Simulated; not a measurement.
Entries from a set of simulations; values are calculated unless marked as measured.

```cif
data_lipbbr3
_symmetry_space_group_name_H-M 'Pm-3m'
_symmetry_Int_Tables_number 221
_cell_length_a 5.7492
_cell_length_b 5.7492
_cell_length_c 5.7492
_cell_angle_alpha 90.000
_cell_angle_beta 90.000
_cell_angle_gamma 90.000
_cell_volume 190.03
loop_
_atom_site_label
_atom_site_type_symbol
_atom_site_symmetry_multiplicity
_atom_site_Wyckoff_symbol
_atom_site_fract_x
_atom_site_fract_y
_atom_site_fract_z
_atom_site_occupancy
Li1 Li 1 a 0.00000 0.00000 0.00000 1
Pb1 Pb 1 b 0.50000 0.50000 0.50000 1
Br1 Br 3 c 0.50000 0.50000 0.00000 1
_calc_subject 'LiPbBr3 (model cell, started as cubic perovskite with Pb in the octahedra): the cell at rest'
_calc_method 'DFT LDA, scalar-relativistic, plane waves, PAW; PAW set soft_1'
_calc_program 'unnamed code'
_calc_settings_of_one_run 'cutoff 420 eV, 8×8×8 k-mesh, fixed occupations, PAW set soft 1'
_calc_cost '5 runs, 25 s in all on 4 threads of Arm Neoverse V1, shared host (the runs of this entry)'
_calc_notes 'The structure was built from a prototype and need not be the compound’s stable phase. Spin-orbit coupling is left out, which can matter for the heavy elements here. The PAW files were made for PBE and serve the other functionals too. The starting cell was built on a prototype and not taken from a measurement, so the phase need not exist.'
_calc_space_group_after_relaxation_within_0p01_a 'Pm-3m'
_calc_lattice_constant_a '5.749 Å'
_calc_lattice_constant_b '5.749 Å'
_calc_lattice_constant_c '5.749 Å'
_calc_volume_per_atom '38.0 Å³'
_calc_gap_on_the_k_mesh '0.956 eV'
```

[Logs are printed without paths, hosts, clocks, repeated set-up lines and the standing remarks that a program may print on its own settings, such as how far it seeks lower states.]

[Hosts, paths, dates, database ids (printed as entryN), source tags and the programs' standing remarks are cut or masked in the printed files.]
